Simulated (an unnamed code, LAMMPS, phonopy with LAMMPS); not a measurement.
# NaLiCl2 (R-3m): interatomic potentials against DFT phonons

Aim: how well do published interatomic potentials give the phonons of NaLiCl2 (R-3m)?

Method: DFT PBEsol, scalar-relativistic, plane waves, PAW (first level), in the unnamed code.

The structure was built from a prototype and need not be the compound's stable phase.

## Step 1: The structure

The structure is trigonal, space group R-3m (No. 166). Conventional cell: a = 3.808 Å, b = 3.808 Å, c = 18.657 Å, α = 90.00°, β = 90.00°, γ = 120.00°. Nearest to Li lie 6 Cl at 2.69 Å. Na has 6 Cl at 2.69 Å nearest. Nearest to Cl lie 3 Na at 2.69 Å and 3 Li at 2.69 Å. Farther neighbours and most contacts between anions are not listed.

## Step 2: A first look

A cheap run with smearing and empty bands tells whether the crystal has a gap, which sets the smearing width and the k meshes later on.

File input.yaml:

```yaml
crystal:
  lattice:
    - [1.90421582, 1.09939952, 6.21914284]
    - [-1.90421582, 1.09939952, 6.21914284]
    - [0.0, -2.19879904, 6.21914284]
  atoms:
    - { symbol: Li, position: [0.0, 0.0, 0.0] }
    - { symbol: Na, position: [0.5, 0.5, 0.5] }
    - { symbol: Cl, position: [0.25, 0.25, 0.25] }
    - { symbol: Cl, position: [0.75, 0.75, 0.75] }
kpoints:
  mp_grid: { grid: [6, 6, 6] }
hamiltonian:
  xc: pbesol
scf:
  occupations: { method: gaussian, width: 0.1 }
output:
  forces: true
  stress: true
  eigenvalues: true
```

Run with:

```
> dft run input.yaml --threads 2 --pin off --max-ram 5120MiB --backend cpu --events-out ev --progress --plain --runs-dir out
```

Numbers of over 12 decimals in the logs are rounded to 6 here.

The log of the run:

```text
basis.fft_grid_basis auto: the FFT boxes are laid along the combinations [[1, 0, -1], [0, 1, -1], [0, 0, 1]] of the cell's own vectors, 3.808, 3.808 and 6.596 Å long. The dense box has 27×27×45 points. Along the cell's own vectors, as sized, it would have 45×45×45, 2.78 times as many. Of the 12 symmetry operations that the crystal satisfies within crystal.symmetry.tolerance (time reversal apart; of a slab, those that [...]
Engine: dft, x86_64-unknown-linux-gnu
Pseudopotentials: kind: paw
Pseudopotential: Li, paw, valence charge 3, recommended cutoff 420 eV (normal), Li.paw
Pseudopotential: Na, paw, valence charge 9, recommended cutoff 420 eV (normal), Na.paw
Pseudopotential: Cl, paw, valence charge 7, recommended cutoff 420 eV (normal), Cl.paw
Functional definition: PBEsol
  exchange = pbesol_x
  correlation = pbesol_c
Crystal: 4 atoms, lattice volume = 78.118 Å³
[...]
E_smearing   = -0.000000  (= −TS)
  E_closure    = 0.000000  (closes the sum)
  Σ components = -3807.614912   (vs F -3807.614912, Δ=0.00e0)
--- Forces (eV/Å), atoms counted from 1 ---
  atom   1  Li    -0.00000000     0.00000000     0.00000000
  atom   2  Na    -0.00000000    -0.00000000     0.00000000
  atom   3  Cl     0.00000000     0.00000000     0.60350727
  atom   4  Cl    -0.00000000    -0.00000000    -0.60350727
  max |Σ_I F_I| component: 6.35e-29 eV/Å
--- Stress (GPa, compression-positive) ---
       -0.182536       0.000000       0.000000
        0.000000      -0.182536       0.000000
        0.000000       0.000000      -0.244083
  P = ⅓ Tr σ = -0.2031 GPa (-2.031 kbar)
--- Band table (eV; the first three rows and the last of 32) ---
  k-point 0: bands = [... 9 lower, 1.0664, 1.3462, 1.3478, 1.3478, 6.7918, 8.1262, 11.2455, 11.2455]
  k-point 1: bands = [... 9 lower, 0.7378, 0.9693, 1.2179, 1.2481, 7.5946, 8.9059, 10.8068, 11.5817]
  k-point 2: bands = [... 9 lower, -0.2123, 0.7926, 0.9104, 0.9722, 8.8585, 9.5331, 10.8749, 10.9175]
  k-point 31: bands = [... 9 lower, 1.1623, 1.1623, 1.2421, 1.2421, 7.8578, 8.2840, 11.4583, 11.5104]
[key lines of the parts left out:]
SCF converged after 6 iterations
Free energy (F): -3807.614912 eV
Fermi energy:    4.070588 eV
```

Run time: 1.4 s. Hardware: 2 threads of AMD EPYC 7R43, shared host; peak memory 0.41 GiB; 2.6 s of CPU time.

Numbers from this step:

- pressure: -0.2031 GPa
- gap on the k-mesh: 5.444 eV
- volume per atom: 19.53 Å³

A gap of 5.4 eV opens on this mesh, so the crystal is taken as an insulator; the start stands at -0.20 GPa.

## Step 3: Rough relaxation

The start is far from rest, so a first relaxation with loose thresholds takes it most of the way.

input.yaml: that of step 2 with these lines changed.

```diff
@@ -20 +20,6 @@
   eigenvalues: true
+relax:
+  adjacent_minimum: "off"
+  f_tol: 0.05
+  max_steps: 80
+  cell: { stress_tol: 0.5 }
```

The log of the run:

```text
[...]
Crystal: 4 atoms, lattice volume = 78.118 Å³
Basis set: ecut = 420 eV, 1527 PW (Γ), FFT grids on a1−a3, a2−a3, a3, exchange–correlation on 54×54×90 points (8 copies of the dense FFT grid, shifted against one another)
Bands: 17, of which v1, the nominal top of the filled ones, is band 13 counted from 1 (12 counted from 0)
Symmetry: 12 space group operations
[...]
k-points: 32 of 216
[...]
SCF iter   1: F=—  HF=-3807.620629 eV  |F-HF|=—  |Δ(HF+E_count)|=         —  Δρ=3.81e-3  dr2=1.48e-2  ethr=1.77e-3  ⟨swp⟩=6.5  Hψ=2509  notcnv=0
[...]
SCF iter   6: F=-3807.614912 eV  HF=-3807.614912 eV  |F-HF|=1.35e-9  |Δ(HF+E_count)|=   4.24e-8  Δρ=5.77e-6  dr2=2.98e-8  ethr=3.85e-10  ⟨swp⟩=5.1  Hψ=2163  notcnv=0
SCF 1 converged in 6 iterations: F = -3807.614912 eV  dr2 = 2.98e-8
[...]
--- Band table (eV; the first three rows and the last of 32) ---
  k-point 0: bands = [... 9 lower, 1.2899, 1.5810, 1.5810, 1.6077, 7.0780, 8.3556, 11.4105, 11.4105]
  k-point 1: bands = [... 9 lower, 0.9670, 1.1494, 1.4765, 1.5133, 7.8721, 9.1625, 11.0991, 11.8412]
  k-point 2: bands = [... 9 lower, 0.0435, 0.8950, 1.1736, 1.2767, 9.1505, 9.7929, 10.7928, 11.6015]
  k-point 31: bands = [... 9 lower, 1.4029, 1.4029, 1.4575, 1.4575, 8.0805, 8.7683, 10.7373, 11.6133]
--- Relaxed structure (3 steps of the walk, 3 accepted, 1 SCFs on fresh bases) ---
  F+E_penalty+E_count = -3807.70400307 eV   max|allowed force component| = 4.000e-2 eV/Å   (the final SCF, on the basis selected at the relaxed cell)
  cell:  # Å, volume = 76.0989 Å³
    - [1.885526, 1.088609, 6.179066]
    - [-1.885526, 1.088609, 6.179066]
    - [0, -2.177218, 6.179066]
  atoms:
    - { symbol: Li, position: [5.578657768782726e-19, 5.578657768782921e-19, 5.578657768782829e-19] }
    - { symbol: Na, position: [0.500000, 0.500000, 0.500000] }
    - { symbol: Cl, position: [0.257103, 0.257103, 0.257103] }
    - { symbol: Cl, position: [0.742897, 0.742897, 0.742897] }
[key lines of the parts left out:]
SCF converged after 4 iterations
Free energy (F): -3807.704003 eV
Fermi energy:    4.342860 eV
P = ⅓ Tr σ = 0.0175 GPa (0.175 kbar)
```

Wall time 6 s (2 threads); peak memory 0.41 GiB; 11 s of CPU time.

The steps of the relaxation:

| step | energy less that of the first step (eV) | largest force component (eV/Å) | pressure (GPa) | volume (Å³) |
| --- | --- | --- | --- | --- |
| 1 | 0.0000 | 0.6035 | -0.20 | 78.12 |
| 2 | -0.0700 | 0.2567 | 0.69 | 74.47 |
| 3 | -0.0891 | 0.0400 | 0.02 | 76.10 |
| 4* | -0.0891 | 0.0400 | 0.02 | 76.10 |

Relaxation steps marked * repeat the geometry before them on a plane-wave basis chosen anew for their cell, so energy and pressure can jump there.

Forces are held to the 12 operations that the run works with; a distortion that breaks them can't arise in this run.

| conventional cell, symmetrised | before | after | change |
| --- | --- | --- | --- |
| a (Å) | 3.808 | 3.771 | -1.0 % |
| b (Å) | 3.808 | 3.771 | -1.0 % |
| c (Å) | 18.657 | 18.537 | -0.6 % |
| volume (Å³/atom) | 19.53 | 19.02 | -2.6 % |

The atoms that moved most (Å, as changes of fractional coordinates times the final cell):

| atom | dx | dy | dz | length |
| --- | --- | --- | --- | --- |
| Cl4 | 0.000 | 0.000 | -0.132 | 0.132 |
| Cl3 | 0.000 | 0.000 | 0.132 | 0.132 |

Numbers from this step:

| Item | Value |
| --- | --- |
| pressure | 0.01750 GPa |
| gap on the k-mesh | 5.470 eV |
| volume per atom | 19.02 Å³ |

## Step 4: Relaxation

Harmonic phonons need atoms free of forces, and the cell at zero pressure is wanted, so the reference level first brings cell and atoms to rest.

File input.yaml:

```yaml
crystal:
  lattice:
    - [1.885526195, 1.0886090563, 6.1790655364]
    - [-1.885526195, 1.0886090563, 6.1790655364]
    - [0.0, -2.1772181125, 6.1790655364]
  atoms:
    - { symbol: Li, position: [0.0, 0.0, 0.0] }
    - { symbol: Na, position: [0.5, 0.5, 0.5] }
    - { symbol: Cl, position: [0.2571032546, 0.2571032546, 0.2571032546] }
    - { symbol: Cl, position: [0.7428967454, 0.7428967454, 0.7428967454] }
kpoints:
  mp_grid: { grid: [6, 6, 6] }
hamiltonian:
  xc: pbesol
scf:
  occupations: { method: gaussian, width: 0.02 }
output:
  forces: true
  stress: true
  eigenvalues: true
  write_density: true
  write_potential: true
  elf: true
  volumetric_format: npy
relax:
  adjacent_minimum: "off"
  f_tol: 0.005
  max_steps: 80
  cell: { stress_tol: 0.05 }
```

The log of the run:

```text
[...]
Crystal: 4 atoms, lattice volume = 76.099 Å³
Basis set: ecut = 420 eV, 1479 PW (Γ), FFT grids on a1−a2, a2, −a2+a3, exchange–correlation on 54×90×54 points (8 copies of the dense FFT grid, shifted against one another)
Bands: 17, of which v1, the nominal top of the filled ones, is band 13 counted from 1 (12 counted from 0)
Symmetry: 12 space group operations
[...]
k-points: 32 of 216
[...]
SCF iter   1: F=—  HF=-3807.709806 eV  |F-HF|=—  |Δ(HF+E_count)|=         —  Δρ=3.76e-3  dr2=1.39e-2  ethr=1.77e-3  ⟨swp⟩=7.0  Hψ=2635  notcnv=0
[...]
SCF iter   6: F=-3807.704003 eV  HF=-3807.704003 eV  |F-HF|=2.21e-8  |Δ(HF+E_count)|=   1.60e-7  Δρ=6.76e-6  dr2=1.85e-8  ethr=3.85e-10  ⟨swp⟩=8.9  Hψ=3556  notcnv=0
SCF 1 converged in 6 iterations: F = -3807.704003 eV  dr2 = 1.85e-8
[...]
relax step   1: F+E_penalty+E_count = -3807.70400306 eV  Δ(F+E_penalty+E_count) = +0.000e0 eV  max|allowed force component| = 3.998e-2 eV/Å  Δτ_max = 0.0000 Å  P = +0.018 GPa  Ω = 76.099 Å³  (6 SCF iters, dr2 threshold 1.00e-7 eV, accepted)
[...]
relax step   2: F+E_penalty+E_count = -3807.70478023 eV  Δ(F+E_penalty+E_count) = -7.772e-4 eV  max|allowed force component| = 4.618e-3 eV/Å  Δτ_max = 0.0098 Å  P = +0.016 GPa  Ω = 76.050 Å³  energy of the carried Pulay correction = +7.952e-7 eV  (4 SCF iters, dr2 threshold 1.36e-7 eV, accepted)
[...]
relax step   4: F+E_penalty+E_count = -3807.70486613 eV  Δ(F+E_penalty+E_count) = +5.884e-7 eV  max|allowed force component| = 1.346e-3 eV/Å  Δτ_max = 0.0000 Å  P = +0.002 GPa  Ω = 76.076 Å³  stress off target by 7.66e-3 GPa  SCF on the basis re-selected at this cell (its energy is not comparable with the rows above)  (6 SCF iters)
[...]
SCF converged after 6 iterations
Free energy (F): -3807.704866 eV
[...]
Internal energy: -3807.704866 eV  (E = F + TS)
E sigma→0 (E₀):  -3807.704866 eV
Fermi energy:    4.337071 eV
[...]
--- Forces (eV/Å), atoms counted from 1 ---
  atom   1  Li     0.00000000     0.00000000    -0.00000000
  atom   2  Na    -0.00000000     0.00000000    -0.00000000
  atom   3  Cl     0.00000000     0.00000000     0.00134624
  atom   4  Cl    -0.00000000    -0.00000000    -0.00134624
  max |Σ_I F_I| component: 1.97e-31 eV/Å
--- Stress (GPa, compression-positive) ---
        0.007053       0.000000      -0.000000
        0.000000       0.007053      -0.000000
       -0.000000      -0.000000      -0.007664
  P = ⅓ Tr σ = 0.0021 GPa (0.021 kbar)
--- Band table (eV; the first three rows and the last of 32) ---
  k-point 0: bands = [... 9 lower, 1.3218, 1.5855, 1.6042, 1.6042, 7.0699, 8.3951, 11.4669, 11.4669]
  k-point 1: bands = [... 9 lower, 0.9817, 1.1758, 1.4999, 1.5012, 7.8586, 9.2096, 11.1488, 11.8347]
  k-point 2: bands = [... 9 lower, 0.0499, 0.9134, 1.1719, 1.3021, 9.1387, 9.8155, 10.7596, 11.5791]
  k-point 31: bands = [... 9 lower, 1.4274, 1.4274, 1.4890, 1.4890, 8.0849, 8.7960, 10.6285, 11.6573]
--- Relaxed structure (3 steps of the walk, 3 accepted, 1 SCFs on fresh bases) ---
[...]
cell:  # Å, volume = 76.0761 Å³
    - [1.878962, 1.084819, 6.220444]
    - [-1.878962, 1.084819, 6.220444]
    - [0, -2.169639, 6.220444]
  atoms:
    - { symbol: Li, position: [0, 0, 0] }
    - { symbol: Na, position: [0.5, 0.5, 0.5] }
    - { symbol: Cl, position: [0.257577, 0.257577, 0.257577] }
    - { symbol: Cl, position: [0.742423, 0.742423, 0.742423] }
```

Elapsed: 6 s, on 2 threads; peak memory 0.43 GiB.

The steps of the relaxation:

| step | energy less that of the first step (eV) | largest force component (eV/Å) | pressure (GPa) | volume (Å³) |
| --- | --- | --- | --- | --- |
| 1 | 0.0000 | 0.0400 | 0.02 | 76.10 |
| 2 | -0.0008 | 0.0046 | 0.02 | 76.05 |
| 3 | -0.0009 | 0.0014 | 0.00 | 76.08 |
| 4* | -0.0009 | 0.0013 | 0.00 | 76.08 |

Relaxation steps marked * repeat the geometry before them on a plane-wave basis chosen anew for their cell, so energy and pressure can jump there.

Forces are held to the 12 operations that the run works with; a distortion that breaks them can't arise in this run.

| conventional cell, symmetrised | before | after | change |
| --- | --- | --- | --- |
| a (Å) | 3.771 | 3.758 | -0.3 % |
| b (Å) | 3.771 | 3.758 | -0.3 % |
| c (Å) | 18.537 | 18.661 | +0.7 % |
| volume (Å³/atom) | 19.02 | 19.02 | -0.0 % |

Numbers from this step:

- pressure: 0.002148 GPa
- gap on the k-mesh: 5.466 eV

## Step 5: Tight relaxation

Linear response wants forces and stress near zero, so the relaxation is tightened. Mesh or smearing change with it, which can move the cell a little.

File input.yaml:

```yaml
crystal:
  lattice:
    - [1.8789621997, 1.0848193318, 6.2204443989]
    - [-1.8789621997, 1.0848193318, 6.2204443989]
    - [0.0, -2.1696386636, 6.2204443989]
  atoms:
    - { symbol: Li, position: [0.0, 0.0, 0.0] }
    - { symbol: Na, position: [0.5, 0.5, 0.5] }
    - { symbol: Cl, position: [0.2575769783, 0.2575769783, 0.2575769783] }
    - { symbol: Cl, position: [0.7424230217, 0.7424230217, 0.7424230217] }
kpoints:
  mp_grid: { grid: [6, 6, 6] }
hamiltonian:
  xc: pbesol
scf:
  occupations: { method: fixed }
output:
  forces: true
  stress: true
  eigenvalues: true
relax:
  adjacent_minimum: "off"
  f_tol: 0.001
  max_steps: 60
  cell: { stress_tol: 0.01 }
```

The log of the run:

```text
[...]
Crystal: 4 atoms, lattice volume = 76.076 Å³
Basis set: ecut = 420 eV, 1491 PW (Γ), FFT grids on a1−a3, a2−a3, a3, exchange–correlation on 54×54×90 points (8 copies of the dense FFT grid, shifted against one another)
Bands: 17, of which v1, the nominal top of the filled ones, is band 13 counted from 1 (12 counted from 0)
Symmetry: 12 space group operations
[...]
k-points: 32 of 216
[...]
SCF iter   1: F=—  HF=-3807.710473 eV  |F-HF|=—  |Δ(HF+E_count)|=         —  Δρ=3.86e-3  dr2=1.47e-2  ethr=1.77e-3  ⟨swp⟩=4.9  Hψ=2214  notcnv=0  defer=56
[...]
SCF iter   6: F=-3807.704866 eV  HF=-3807.704866 eV  |F-HF|=2.79e-8  |Δ(HF+E_count)|=   1.10e-7  Δρ=7.56e-6  dr2=2.35e-8  ethr=3.85e-10  ⟨swp⟩=6.2  Hψ=2571  notcnv=0
SCF 1 converged in 6 iterations: F = -3807.704866 eV  dr2 = 2.35e-8
[...]
relax step   1: F+E_penalty+E_count = -3807.70486612 eV  Δ(F+E_penalty+E_count) = +0.000e0 eV  max|allowed force component| = 1.346e-3 eV/Å  Δτ_max = 0.0000 Å  P = +0.002 GPa  Ω = 76.076 Å³  (6 SCF iters, dr2 threshold 1.00e-7 eV, accepted)
[...]
relax step   2: F+E_penalty+E_count = -3807.70486727 eV  Δ(F+E_penalty+E_count) = -1.150e-6 eV  max|allowed force component| = 7.632e-4 eV/Å  Δτ_max = 0.0004 Å  P = +0.001 GPa  Ω = 76.078 Å³  energy of the carried Pulay correction = -3.058e-8 eV  (4 SCF iters, dr2 threshold 1.13e-10 eV, accepted)
[...]
relax step   3: F+E_penalty+E_count = -3807.70486734 eV  Δ(F+E_penalty+E_count) = -6.457e-8 eV  max|allowed force component| = 7.596e-4 eV/Å  Δτ_max = 0.0000 Å  P = +0.001 GPa  Ω = 76.078 Å³  stress off target by 1.63e-3 GPa  SCF on the basis re-selected at this cell (its energy is not comparable with the rows above)  (9 SCF iters)
basis re-selected at this cell: Δ(F+E_penalty+E_count) = -6.457e-8 eV, ΔP = +0.000 GPa vs the last step (what re-selecting the basis moved, of the pressure what is left beyond the Pulay correction that the steps carried, after the strain that the cell walked since its last selection, with what the two solves' SCF thresholds leave and, on support functions, any second-order correction that the steps lacked; it is no m [...]
SCF converged after 9 iterations
Free energy (F): -3807.704867 eV
[...]
Internal energy: -3807.704867 eV  (E = F + TS)
E sigma→0 (E₀):  -3807.704867 eV
Fermi energy:    1.603536 eV
[...]
--- Forces (eV/Å), atoms counted from 1 ---
  atom   1  Li    -0.00000000     0.00000000     0.00000000
  atom   2  Na    -0.00000000     0.00000000     0.00000000
  atom   3  Cl     0.00000000     0.00000000    -0.00075957
  atom   4  Cl    -0.00000000    -0.00000000     0.00075957
  max |Σ_I F_I| component: 1.08e-19 eV/Å
--- Stress (GPa, compression-positive) ---
        0.001626       0.000000      -0.000000
        0.000000       0.001626      -0.000000
       -0.000000      -0.000000       0.000229
  P = ⅓ Tr σ = 0.0012 GPa (0.012 kbar)
--- Band table (eV; the first three rows and the last of 32) ---
  k-point 0: bands = [... 9 lower, 1.3206, 1.5867, 1.6035, 1.6035, 7.0693, 8.3936, 11.4642, 11.4642]
  k-point 1: bands = [... 9 lower, 0.9814, 1.1745, 1.5007, 1.5011, 7.8579, 9.2077, 11.1469, 11.8344]
  k-point 2: bands = [... 9 lower, 0.0506, 0.9121, 1.1727, 1.3018, 9.1381, 9.8144, 10.7588, 11.5808]
  k-point 31: bands = [... 9 lower, 1.4261, 1.4261, 1.4884, 1.4884, 8.0842, 8.7957, 10.6272, 11.6548]
--- Relaxed structure (2 steps of the walk, 2 accepted, 1 SCFs on fresh bases) ---
[...]
cell:  # Å, volume = 76.0780 Å³
    - [1.879198, 1.084956, 6.219036]
    - [-1.879198, 1.084956, 6.219036]
    - [0, -2.169911, 6.219036]
  atoms:
    - { symbol: Li, position: [0, 0, 0] }
    - { symbol: Na, position: [0.500000, 0.500000, 0.500000] }
    - { symbol: Cl, position: [0.257599, 0.257599, 0.257599] }
    - { symbol: Cl, position: [0.742401, 0.742401, 0.742401] }
```

Wall time 4.7 s (2 threads); peak memory 0.43 GiB.

Little changed from the start: no atom moved by 0.005 Å and no cell edge by 0.1 %.

Numbers from this step:

| Item | Value |
| --- | --- |
| pressure | 0.001160 GPa |

The pressure is down to 0.001 GPa, small enough for phonons.

(Part 1 of 4 ends here.)

[Host names and launcher messages were left out of these logs when they were recorded.]

[Logs are printed without paths, hosts, clocks, repeated set-up lines and the standing remarks that a program may print on its own settings, such as how far it seeks lower states.]

[Hosts, paths, dates, database ids (printed as entryN), source tags and the programs' standing remarks are cut or masked in the printed files.]
